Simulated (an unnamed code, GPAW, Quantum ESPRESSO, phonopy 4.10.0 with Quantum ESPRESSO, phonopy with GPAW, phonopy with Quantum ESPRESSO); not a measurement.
## Rb3TeBr (Pm-3m): converging finite-displacement phonons: force constants by phonopy, Quantum ESPRESSO PBE (own cell)

phonopy 4.10.0 with Quantum ESPRESSO 7.5; DFT PBE, scalar-relativistic, plane waves, JTH PAW pseudopotentials.

The structure was built from a prototype and need not be the compound's stable phase.

It takes space group Pm-3m (No. 221, cubic). Conventional cell: a = 6.942 Å, b = 6.942 Å, c = 6.942 Å, α = 90.00°, β = 90.00°, γ = 90.00°. Nearest to Te lie 6 Rb at 3.47 Å. Nearest to Rb lie 2 Te at 3.47 Å. Farther neighbours and most contacts between anions are not listed.

Numbers from this step:

```
highest optical zone-centre mode (no LO-TO term) : 121.6 cm⁻¹
lowest optical zone-centre mode                  : -49.46 cm⁻¹
```

No LO-TO term; unit eigenvectors of the mass-weighted matrix. Modes at Γ, with each element's share of the kinetic energy (negative means imaginary):

```tsv
mode	frequency (cm⁻¹)	symmetry	Br %	Te %	Rb %
1	-49.5	T1u	67	0	33
2	-49.5	T1u	67	0	33
3	-49.5	T1u	67	0	33
4	-18.8	T2u	0	0	100
5	-18.8	T2u	0	0	100
6	-18.8	T2u	0	0	100
7	0.0	T1u	17	28	55
8	0.0	T1u	17	28	55
9	0.0	T1u	17	28	55
10	43.2	T1u	16	38	46
11	43.2	T1u	16	38	46
12	43.2	T1u	16	38	46
13	121.6	T1u	0	34	66
14	121.6	T1u	0	34	66
15	121.6	T1u	0	34	66
```

Displacements in mode 3 (-49.5 cm⁻¹), the largest set to 1:
```
Br1  0.00 -0.17  1.00
Te2  0.00 -0.01  0.03
Rb3  0.00  0.08 -0.02
Rb4  0.00  0.00 -0.48
Rb5  0.00  0.08 -0.48
```

Displacements in mode 13 (121.6 cm⁻¹), the largest set to 1:
```
Br1  0.00  0.00 -0.01
Te2  0.00  0.18 -0.59
Rb3  0.00  0.02  1.00
Rb4  0.00 -0.31 -0.06
Rb5  0.00  0.02 -0.06
```

The lowest optical mode at Γ is imaginary, 49i cm⁻¹.

What was run to get this?

The system, level and task follow from the heading and the kind of results. Meshes, cutoffs and thresholds can't be read from the results; these are the ones that the run used.

File phonons.py:

```python
import numpy as np
import phonopy

ph = phonopy.load('phonopy_disp.yaml', produce_fc=False, is_nac=False)
f = np.load('forces.npy')
ph.forces = f - f.mean(axis=1, keepdims=True)
ph.produce_force_constants()
ph.symmetrize_force_constants()
ph.run_qpoints([[0, 0, 0]])
print('THz', np.round(ph.qpoints.frequencies[0], 3))
ph.set_irreps([0, 0, 0], degeneracy_tolerance=0.05)
ph.show_irreps()
```

Launch:

```console
$ python phonons.py
```

The run (Quantum ESPRESSO, forces on displaced supercells, PBE, Rb3TeBr, 5 atoms, k-mesh 4×4×4, supercell 1×1×1) took 3.4 min on 2 threads of Arm Neoverse V1, shared host.

[Host names and launcher messages were left out of these logs when they were recorded.]

[Logs are printed without paths, hosts, clocks, repeated set-up lines and the standing remarks that a program may print on its own settings, such as how far it seeks lower states.]

[Hosts, paths, dates, database ids (printed as entryN), source tags and the programs' standing remarks are cut or masked in the printed files.]
